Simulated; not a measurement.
# Barriers and T(E) in SiC/Be2C/ZrN, part 3 of 5

Aim: where the metal's Fermi level sits in the semiconductor's gap in SiC/Be2C/ZrN, and what the stack passes. The semiconductor is SiC zinc blende(111), undoped, with its far face capped by hydrogen, and the metal is ZrN rock salt(111), with Be2C fluorite(111) between them (whole trilayers). After relaxation the nearest pair at the metal is Zr–Be at 2.57 Å, at a slant. The common net has a side of 3.079 Å, which strains the semiconductor by -0.6 %, the layer between by +0.6 % and the metal by -5.3 %, against typed lattice constants near PBE's. The first steps treat the bulk crystals alone.

PBE DFT, plane waves, PAW files (the session's first sound run).

So far: The starting structure; The strained electrode, electrode SiC zinc blende(111); The strained electrode, electrode ZrN rock salt(111); Relaxation.

## Step 4: Relaxation (continued)

The steps of the relaxation:

| step | energy less that of the first step (eV) | largest force component (eV/Å) |
| --- | --- | --- |
| 1 | 0.0000 | 4.3888 |
| 2 | -1.9724 | 3.4558 |
| 3 | -3.0607 | 1.5584 |
| 4 | -3.4962 | 0.8013 |
| 5 | -3.6387 | 0.1660 |
| 6 | -3.6571 | 0.1155 |
| 7 | -3.6578 | 0.2398 |
| 8 | -3.6601 | 0.0709 |
| 9 | -3.6610 | 0.0100 |

Forces are held to the 6 operations that the run works with; a distortion that breaks them can't arise in this run.

The atoms that moved most (Å):

| atom | dx | dy | dz | length |
| --- | --- | --- | --- | --- |
| Si6 | 0.000 | 0.000 | -0.699 | 0.699 |
| C5 | 0.000 | 0.000 | -0.692 | 0.692 |
| Si4 | 0.000 | 0.000 | -0.687 | 0.687 |
| C3 | 0.000 | 0.000 | -0.686 | 0.686 |
| Si2 | 0.000 | 0.000 | -0.677 | 0.677 |
| C14 | 0.000 | 0.000 | 0.660 | 0.660 |
| H21 | 0.000 | 0.000 | -0.648 | 0.648 |
| C1 | 0.000 | 0.000 | -0.643 | 0.643 |

The relaxed structure:

```cif
data_structure
_symmetry_space_group_name_H-M 'P 1'
_symmetry_Int_Tables_number 1
_cell_length_a 3.0790
_cell_length_b 3.0790
_cell_length_c 36.7149
_cell_angle_alpha 90.000
_cell_angle_beta 90.000
_cell_angle_gamma 120.000
_cell_volume 301.43
loop_
_atom_site_label
_atom_site_type_symbol
_atom_site_fract_x
_atom_site_fract_y
_atom_site_fract_z
_atom_site_occupancy
C1 C 0.00000 0.00000 0.20039 1
Si2 Si 0.33333 0.66667 0.21674 1
C3 C 0.33333 0.66667 0.26837 1
Si4 Si 0.66667 0.33333 0.28564 1
C5 C 0.66667 0.33333 0.33737 1
Si6 Si 0.00000 0.00000 0.35448 1
Be7 Be 0.33333 0.66667 0.41646 1
C8 C 0.66667 0.33333 0.43521 1
Be9 Be 0.00000 0.00000 0.44744 1
Be10 Be 0.66667 0.33333 0.48470 1
C11 C 0.00000 0.00000 0.50467 1
Be12 Be 0.33333 0.66667 0.51790 1
Be13 Be 0.00000 0.00000 0.55404 1
C14 C 0.33333 0.66667 0.57554 1
Be15 Be 0.66667 0.33333 0.58447 1
Zr16 Zr 0.00000 0.00000 0.63499 1
N17 N 0.33333 0.66667 0.67303 1
Zr18 Zr 0.66667 0.33333 0.71126 1
N19 N 0.00000 0.00000 0.74784 1
Zr20 Zr 0.33333 0.66667 0.78433 1
H21 H 0.00000 0.00000 0.17028 1
```

This step gave:

```
free energy  : -17311.5095 eV
Fermi energy : 6.864 eV
```

The largest force component on a free atom ends at 0.0100 eV/Å. At one or more of this run's solves the program warned of density in the dipole ramp over its bound, where dipole, forces and levels can be off.

## Step 5: T(E) from the semiconductor into the metal, atomic planes in the barrier 6, gap between the electrodes 7.75 Å

This step: PBE DFT, plane waves, PAW files; ballistic transmission by layer matching between semi-infinite leads.

System of this step: SiC/Be2C/ZrN. The cell holds 34 atoms: 9 C, 7 Si, 4 Be, 7 Zr, 6 N and 1 H. Cell: a = 3.079 Å, b = 3.079 Å, c = 55.324 Å, α = 90.0°, β = 90.0°, γ = 120.0°. Regions: left electrode, 14 atoms (7 C and 7 Si); barrier, 6 atoms (4 Be and 2 C); right electrode, 13 atoms (7 Zr and 6 N). Vacuum lies along c.

The semiconductor is one lead and the metal the other. The lead's open channels mark its band edges against the Fermi level.

Contents of input.yaml:

```yaml
crystal:
  lattice:
    - [3.079, 0.0, 0.0]
    - [-1.5395, 2.6664922183, 0.0]
    - [0.0, 0.0, 55.3238867503]
  atoms:
    - { symbol: C, position: [0.66666667, 0.33333333, 0.1464105376] }
    - { symbol: Si, position: [0.0, 0.0, 0.1579120368] }
    - { symbol: C, position: [0.0, 0.0, 0.1921712585] }
    - { symbol: Si, position: [0.33333333, 0.66666667, 0.2036727578] }
    - { symbol: C, position: [0.33333333, 0.66666667, 0.2379319795] }
    - { symbol: Si, position: [0.66666667, 0.33333333, 0.2494334787] }
    - { symbol: C, position: [0.66666667, 0.33333333, 0.2836927005] }
    - { symbol: Si, position: [0.0, 0.0, 0.2951941997] }
    - { symbol: C, position: [0.0, 0.0, 0.3294534214] }
    - { symbol: Si, position: [0.33333333, 0.66666667, 0.3409549207] }
    - { symbol: C, position: [0.33333333, 0.66666667, 0.3752141424] }
    - { symbol: Si, position: [0.66666667, 0.33333333, 0.3867156416] }
    - { symbol: C, position: [0.66666667, 0.33333333, 0.4210436566] }
    - { symbol: Si, position: [0.0, 0.0, 0.432397286] }
    - { symbol: Be, position: [0.33333333, 0.66666667, 0.4735306647] }
    - { symbol: C, position: [0.66666667, 0.33333333, 0.4859765192] }
    - { symbol: Be, position: [0.0, 0.0, 0.4940875445] }
    - { symbol: Be, position: [0.66666667, 0.33333333, 0.5188191958] }
    - { symbol: C, position: [0.0, 0.0, 0.5330914334] }
    - { symbol: Be, position: [0.33333333, 0.66666667, 0.5390136601] }
    - { symbol: Zr, position: [0.66666667, 0.33333333, 0.5725399928] }
    - { symbol: "N", position: [0.0, 0.0, 0.5977903772] }
    - { symbol: Zr, position: [0.33333333, 0.66666667, 0.6231592342] }
    - { symbol: "N", position: [0.66666667, 0.33333333, 0.6481905483] }
    - { symbol: Zr, position: [0.0, 0.0, 0.6732218624] }
    - { symbol: "N", position: [0.33333333, 0.66666667, 0.6982531765] }
    - { symbol: Zr, position: [0.66666667, 0.33333333, 0.7232844905] }
    - { symbol: "N", position: [0.0, 0.0, 0.7483158046] }
    - { symbol: Zr, position: [0.33333333, 0.66666667, 0.7733471187] }
    - { symbol: "N", position: [0.66666667, 0.33333333, 0.7983784327] }
    - { symbol: Zr, position: [0.0, 0.0, 0.8234097468] }
    - { symbol: "N", position: [0.33333333, 0.66666667, 0.8484410609] }
    - { symbol: Zr, position: [0.66666667, 0.33333333, 0.8734723749] }
    - { symbol: H, position: [0.66666667, 0.33333333, 0.1265276251] }
kpoints:
  mp_grid: { grid: [12, 12, 1] }
scf:
  occupations: { method: fermi_dirac, width: 0.1 }
  max_iter: 150
hamiltonian:
  xc: pbe
efield:
  axis: 3
  dipole_correction: true
output:
  transmission:
    kmesh: [18, 18]
    e_range: [-2.5, 2.5]
    de: 0.05
    leads: [[5, 7], [26, 28]]
  dos: { projected: true, e_range: [-6, 5], de: 0.05 }
  write_potential: true
  write_density: true
  volumetric_format: npy
  elf: true
```

Command:

```
$ dft run input.yaml --threads 4 --pin off --max-ram 16384MiB --backend cpu --events-out ev --progress --plain --runs-dir out
```

Numbers of over 12 decimals in the logs are rounded to 6 here.

Log:

```text
[...]
Crystal: 34 atoms, lattice volume = 454.216 Å³
Basis set: ecut = 420 eV, 8861 PW (Γ)
Bands: 128, of which v1, the nominal top of the filled ones, is band 94 counted from 1 (93 counted from 0)
Symmetry: 6 space group operations
[...]
k-points: 19 of 144 (time reversal used)
[...]
SCF iter   1: F=—  HF=-38708.280875 eV  |F-HF|=—  |Δ(HF+E_count)|=         —  Δρ=1.25e-2  dr2=8.63e1  ethr=1.77e-3  p=-0.189 e·Å  D=-7.53e-2 V/Å  ΔV_dip=4.17 eV  dr2_dipole=1.06e2  V_vac-E_F(+/−)=5.60/1.50 eV  ⟨swp⟩=9.7  Hψ=14083  notcnv=0  defer=103
[...]
SCF iter  14: F=-38707.604838 eV  HF=-38707.604838 eV  |F-HF|=5.71e-8  |Δ(HF+E_count)|=   1.51e-8  Δρ=1.50e-6  dr2=5.61e-8  ethr=5.35e-11  p=-0.055 e·Å  D=-2.21e-2 V/Å  ΔV_dip=1.22 eV  dr2_dipole=1.40e-8  V_vac-E_F(+/−)=4.48/3.28 eV  ⟨swp⟩=19.6  Hψ=10428  notcnv=0
[...]
SCF 1 converged in 14 iterations: F = -38707.604838 eV  dr2 = 5.61e-8
[...]
transmission: 168 of 1665 steps passed
transmission: 334 of 1665 steps passed
[...]
transmission: 1665 of 1665 steps passed
WARN: The output density's exchange-correlation potential varies sharply where the density is thin. Do not read a vacuum level from v_tot or v_xc, or from such a field of the output density. On a cell that repeats whose density bears no net charge and no dipole along the vacuum's axis use v_es (v_loc + v_h of the components); under efield.dipole_correction with no amplitude use v_es + v_field, which holds any externa [...]
SCF converged after 14 iterations
Free energy (F): -38707.604838 eV
[...]
Internal energy: -38707.377930 eV  (E = F + TS)
E sigma→0 (E₀):  -38707.491384 eV
Entropy (-TS):   -0.226908 eV (-6.674 meV/atom)
Fermi energy:    9.697399 eV
Dipole field:    D = -0.022004 V/Å  (p = -0.055234 e·Å, saw-weighted, corrected)
Work function:   Φ+ = 4.4781 eV (in doubt: plateau slope 1.7e-1 eV/Å)   Φ− = 3.2863 eV
[...]
--- Band table (eV; the first three rows and the last of 19) ---
  k-point 0: bands = [... 90 lower, 9.0507, 9.4253, 9.7813, 9.7813, 9.9501, 10.1359, 10.1359, 10.1603, ... 30 higher]
  k-point 1: bands = [... 90 lower, 9.0003, 9.3245, 9.6619, 9.8835, 9.9705, 10.0683, 10.2246, 10.2807, ... 30 higher]
  k-point 2: bands = [... 90 lower, 8.6507, 9.0282, 9.4567, 9.7855, 10.0015, 10.2701, 10.3952, 10.5291, ... 30 higher]
  k-point 18: bands = [... 90 lower, 9.5442, 9.6781, 10.7456, 10.7466, 10.7734, 10.8075, 10.8825, 10.9497, ... 30 higher]
--- Transmission ---
  basis      : 73 plane waves across, 45 finite elements along
  points     : 37, standing for a mesh of 18 x 18
  energies   : 101 from -2.500000 to 2.500000 eV about the Fermi level, 0.050000 eV apart; the leads are filled to 0.000000 eV, and channels, transmission and decay are at 0.000000 eV
  crystal 0  : C1Si1, at the sites [5, 7], period 2.5317 Å, over 17.72 Å; its Hamiltonian steps by up to 2.5 meV
    offset         : up to 0.0000 Å between an atom of the period and one for which it stands
    channels       : 0.000000e0 a spin
    conductance    : none, the energies end too early or step too widely for 300 K: set another output.transmission.e_range or a lower de, or, where they end at an eighth of basis.ecutwfc, a higher one
    slowest decay  : 0.1699 /Å at (0.5000, 0.0000)
  crystal 1  : Zr1N1, at the sites [26, 28], period 2.7697 Å, over 15.23 Å; its Hamiltonian steps by up to 53.5 meV: too much for a lead, lay more layers or, if its atoms are ordered, name the step of that order
[...]
channels       : 1.074074e0 a spin
[...]
slowest decay  : 0.0606 /Å at (0.3333, 0.2778)
  junction   : crystal 0 to crystal 1, 16.96 to 39.83 Å
    transmission   : 0.000000e0 a spin
[...]
```

It took 3.2 min on 4 threads of Arm Neoverse V1, shared host; peak memory 2.3 GiB; 12 min of CPU time.

Numbers from this step:

| Quantity | Value |
| --- | --- |
| free energy | -38707.6048 eV |
| Fermi energy | 9.697 eV |
| level to which the leads are filled | 0 eV from the Fermi level |
| transmission at the Fermi level (a spin, zone mean) | 0 |
| channels of the lower lead | 0 |
| channels of the upper lead | 1.074 |
| potential step in the lower lead | 2.5 meV |
| potential step in the upper lead | 53.5 meV |

One spin. Table of transmission, zone mean by energy, zero at the Fermi level:

energy (eV), transmission, zone mean and a bar:
```
    -2.50      0.013 ###
    -2.45      0.027 ######
    -2.35      0.016 ####
    -2.15      0.005 #
    -2.05      0.023 #####
    -2.00      0.019 ####
    -1.80      0.006 #
    -1.65      0.008 ##
    -1.50      0.021 #####
    -1.45      0.020 ####
    -1.30      0.011 ###
    -1.10      0.005 #
    -0.95      0.000 
    -0.80      0.000 
    -0.60      0.000 
    -0.45      0.000 
    -0.25      0.000 
    -0.10      0.000 
     0.00      0.000 
     0.10      0.000 
     0.25      0.000 
     0.45      0.000 
     0.60      0.002 
     0.80      0.007 ##
     0.95      0.011 ###
     1.10      0.018 ####
     1.30      0.026 ######
     1.45      0.035 ########
     1.65      0.051 ############
     1.80      0.071 ################
     2.00      0.098 ######################
     2.15      0.118 ###########################
     2.35      0.131 ##############################
     2.50      0.116 ###########################
```

One spin. Open channels, zone mean against energy, zero at the Fermi level:

| energy (eV) | lower lead | upper lead |
| --- | --- | --- |
| -2.50 | 1.48 | 0.201 |
| -2.35 | 1.39 | 0.231 |
| -2.25 | 1.34 | 0.25 |
| -2.10 | 1.26 | 0.324 |
| -1.95 | 1.02 | 0.417 |
| -1.80 | 0.769 | 0.417 |
| -1.70 | 0.694 | 0.454 |
| -1.55 | 0.565 | 0.565 |
| -1.40 | 0.435 | 0.620 |
| -1.30 | 0.324 | 0.660 |
| -1.15 | 0.231 | 0.716 |
| -1.00 | 0.0833 | 0.790 |
| -0.90 | 0.00617 | 0.864 |
| -0.75 | 0 | 0.957 |
| -0.60 | 0 | 0.957 |
| -0.45 | 0 | 1.01 |
| -0.35 | 0 | 1.01 |
| -0.20 | 0 | 1.09 |
| -0.05 | 0 | 1.01 |
| 0.00 | 0 | 1.07 |
| 0.05 | 0 | 1.15 |
| 0.20 | 0 | 1.26 |
| 0.35 | 0 | 1.44 |
| 0.45 | 0.00926 | 1.44 |
| 0.60 | 0.0278 | 1.52 |
| 0.75 | 0.0648 | 1.57 |
| 0.90 | 0.0648 | 1.61 |
| 1.00 | 0.120 | 1.57 |
| 1.15 | 0.139 | 1.52 |
| 1.30 | 0.176 | 1.67 |
| 1.40 | 0.213 | 1.67 |
| 1.55 | 0.306 | 1.78 |
| 1.70 | 0.306 | 1.65 |
| 1.80 | 0.343 | 1.69 |
| 1.95 | 0.361 | 1.65 |
| 2.10 | 0.472 | 1.77 |
| 2.25 | 0.509 | 1.85 |
| 2.35 | 0.528 | 1.79 |
| 2.50 | 0.602 | 1.74 |

Projected DOS an atom over height of the atomic layer and energy from the Fermi level. Layers: H C Si C Si C Si C Si C Si C Si C Si Be BeC Be BeC Zr N Zr N Zr N Zr N Zr N Zr N Zr; projections on atoms miss part of the total, and the computed bands can run out at the top of the range; a column is the mean of 2 neighbouring layers, the last of those left over.

Ten even steps from '0' (0.00 states/eV) to '9' (1.60 states/eV), each cell a mean:
```
1111111003555533
1211111103655553
1112111003445446
0000001006443444
0000001104344434
0000001105333335
0000000003333333
0000000002322232
0000000002222223
0000000101211215
0000000201211115
0000000201111114
1001000001001012
1122211003100011
2333332001000000
2332333021000000
2423332111011100
1333333111222222
1333333112545444
2222222113899997
2122222113756666
3222222112544444
```
Columns: height of the atomic layer (Å) from 7.55 to 47.6 (not evenly spaced); rows upwards: energy from the Fermi level (eV) from -6 to 5.

Valence density in the ca plane at fractional y = 0.333, with atoms of C and Si and Be and Zr and N and H within 0.2 Å of it. It is the smooth field of the valence electrons, not physical close to the nuclei.

Values in e/Å³, 5 rows by 16 columns, each cell a mean:
```
0.0 0.0 0.0 0.0 0.0 0.0 0.3 0.9 0.6 0.1 0.2 0.1 0.3 0.4 0.5 1.0
0.0 0.0 0.0 0.0 0.0 0.0 0.9 1.7 0.9 0.1 0.1 0.1 0.2 0.2 0.9 1.7
0.0 0.0 0.0 0.0 0.0 0.0 0.3 0.9 0.6 0.1 0.2 0.1 0.3 0.4 0.5 1.1
0.0 0.0 0.0 0.0 0.0 0.0 0.0 0.3 0.3 0.3 0.6 0.3 0.4 0.4 0.2 0.4
0.0 0.0 0.0 0.0 0.0 0.0 0.0 0.2 0.3 0.3 0.6 0.3 0.4 0.4 0.2 0.4
```
Columns run along c (16.0 Å, from fractional 0.01 to 0.30 of the cell), rows up along a (3.1 Å). Atoms in or near the plane, at fractional coordinates: C at (0.15, 0.67), Si at (0.25, 0.67), C at (0.28, 0.67), H at (0.13, 0.67).

Electrostatic potential energy in the ca plane at fractional y = 0.333, with atoms of C and Si and Be and Zr and N and H within 0.2 Å of it. With pseudopotentials it is smooth inside the atoms' cores, unlike the true potential.

Ten even steps from '0' (-55 eV) to '9' (13 eV), each cell a mean:
```
99999999998656898888999999888998788998754478
99999999986212685138999998514885358998610037
99999999985001572017999998201774137998500027
99999999996313786248999999525886458998620047
99999999998767899889999999988998888999865578
99998889999999999988899999999999998899988899
99988789999999999987899998888999998889999999
99998889999989999988899999999999998899988889
```
Columns run along c (16.0 Å, from fractional 0.31 to 0.60 of the cell; values clipped at the 3rd and 97th percentile), rows up along a (3.1 Å). Atoms in or near the plane, at fractional coordinates: Si at (0.39, 0.67), C at (0.42, 0.67), C at (0.49, 0.67), Be at (0.52, 0.67), Zr at (0.57, 0.67).

ELF in the ca plane at fractional y = 0.333, with atoms of C and Si and Be and Zr and N and H within 0.2 Å of it. It is the smooth field of the valence electrons, not physical close to the nuclei.

Ten even steps from '0' (0.00 × 1e-1) to '9' (9.95 × 1e-1), each cell a mean:
```
00000000000000136776688731134542125775356788
00000000000001479998646630001110013321488646
00000000000001589999504630000000012123498404
00000000000000379998657730001110013432488657
00000000000000035665688731235542135775346788
00000000000000000012466533468874245776212466
00000000000000000000234324578974345665200234
00000000000000000112467533467863245776312467
```
Columns run along c (16.0 Å, from fractional 0.01 to 0.30 of the cell), rows up along a (3.1 Å). Atoms in or near the plane, at fractional coordinates: C at (0.15, 0.67), Si at (0.25, 0.67), C at (0.28, 0.67), H at (0.13, 0.67).

The semiconductor's channels close between -0.90 and +0.45 eV. In the worse lead the potential repeats within 54 meV, which the program flags as too much for a lead, so the metal lead, which has this step, is on the short side. At one or more of this run's solves the program warned of density in the dipole ramp over its bound, where dipole, forces and levels can be off.

(Part 3 of 5 ends here.)

[Logs are printed without paths, hosts, clocks, repeated set-up lines and the standing remarks that a program may print on its own settings, such as how far it seeks lower states.]

[Hosts, paths, dates, database ids (printed as entryN), source tags and the programs' standing remarks are cut or masked in the printed files.]
